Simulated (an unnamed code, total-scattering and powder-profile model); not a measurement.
# A powder scan of SrRhS3

Simulated profile: kinematic lines, pseudo-Voigt shape with a Gaussian part from the instrument and a Lorentzian part 0.9λ/(D cos θ) + 4ε tan θ from the sample; no absorption or asymmetry.

Set-up: Cu Kα1+Kα2 X-rays, λ = 1.5406 Å (Kα1); 5° to 110° in steps of 0.013°; instrument width H² = U tan²θ + V tan θ + W with U = 0.00486, V = -0.00769, W = 0.0119 deg²; strongest peak 100000 counts, Poisson noise, background 1 % of it at low angle. The phase is pure SrRhS3. The structure is made up (other elements in a known structure type) and was relaxed with DFT (PBEsol) in that symmetry; it need not be stable. Peaks picked from the smoothed scan:

```csv
2θ (°),height,FWHM (°)
18.983,14.7,0.208
26.968,100.0,0.218
33.184,9.6,0.232
38.501,55.9,0.243
43.256,4.3,0.259
47.623,33.1,0.270
55.566,29.1,0.293
59.265,1.5,0.317
62.815,11.8,0.319
66.264,2.1,0.332
69.622,8.1,0.346
76.127,11.1,0.377
82.459,3.3,0.401
85.599,0.6,0.420
88.709,4.9,0.433
91.822,0.7,0.464
94.936,8.3,0.279
95.236,4.8,0.091
101.224,2.2,0.280
107.654,6.1,0.297
108.034,3.5,0.124
```

Picked widths are read at half the prominence, so those of peaks with close neighbours or at the end of the range are artefacts. Some picked peaks are Kα2 partners.

**Task.** Index the well-separated peaks and refine the cell.

On cubic axes (1/d² = (h² + k² + l²)/a²) the peaks free of neighbours at other d are 18.983° = 100, 26.968° = 110, 33.184° = 111, 38.501° = 200, 43.256° = 210, 47.623° = 211, 55.566° = 220, 59.265° = 221+300, 62.815° = 310, 66.264° = 311, 69.622° = 222, 76.127° = 321, 82.459° = 400, 88.709° = 411+330, 94.936° = 420, 101.224° = 332, 107.654° = 422. Least squares on the picked positions gives a = 4.6746 Å, r.m.s. 0.0102° in 2θ. The other picked peaks are weak, overlap or lie at the end of the range, and are left out of the fit. Where Kα1 and Kα2 aren't resolved the maximum lies above the Kα1 position, which biases the cell low.

The simulation used a = 4.6748 Å in Pm-3m, with crystallites of 60 nm; 21 lines above 0.2 % of the strongest lie in the range and 21 maxima were picked. The fitted edges miss the true ones by up to 0.0003 Å.

In the true structure no condition holds for general hkl: the lattice is primitive. The space group sets no further condition on zones or rows. Absences alone leave P23, Pm-3, P432, P-43m and Pm-3m; intensities must choose among them.

The run (unnamed code, cell relaxation, PBEsol, SrRhS3, 5 atoms, k-mesh 6×6×6, cutoff 420 eV) took 3.4 s on 4 threads of Intel Xeon Platinum 8375C at 2.90GHz (Ice Lake), shared host.

[Logs are printed without paths, hosts, clocks, repeated set-up lines and the standing remarks that a program may print on its own settings, such as how far it seeks lower states.]

[A formula made up here can match a known compound.]
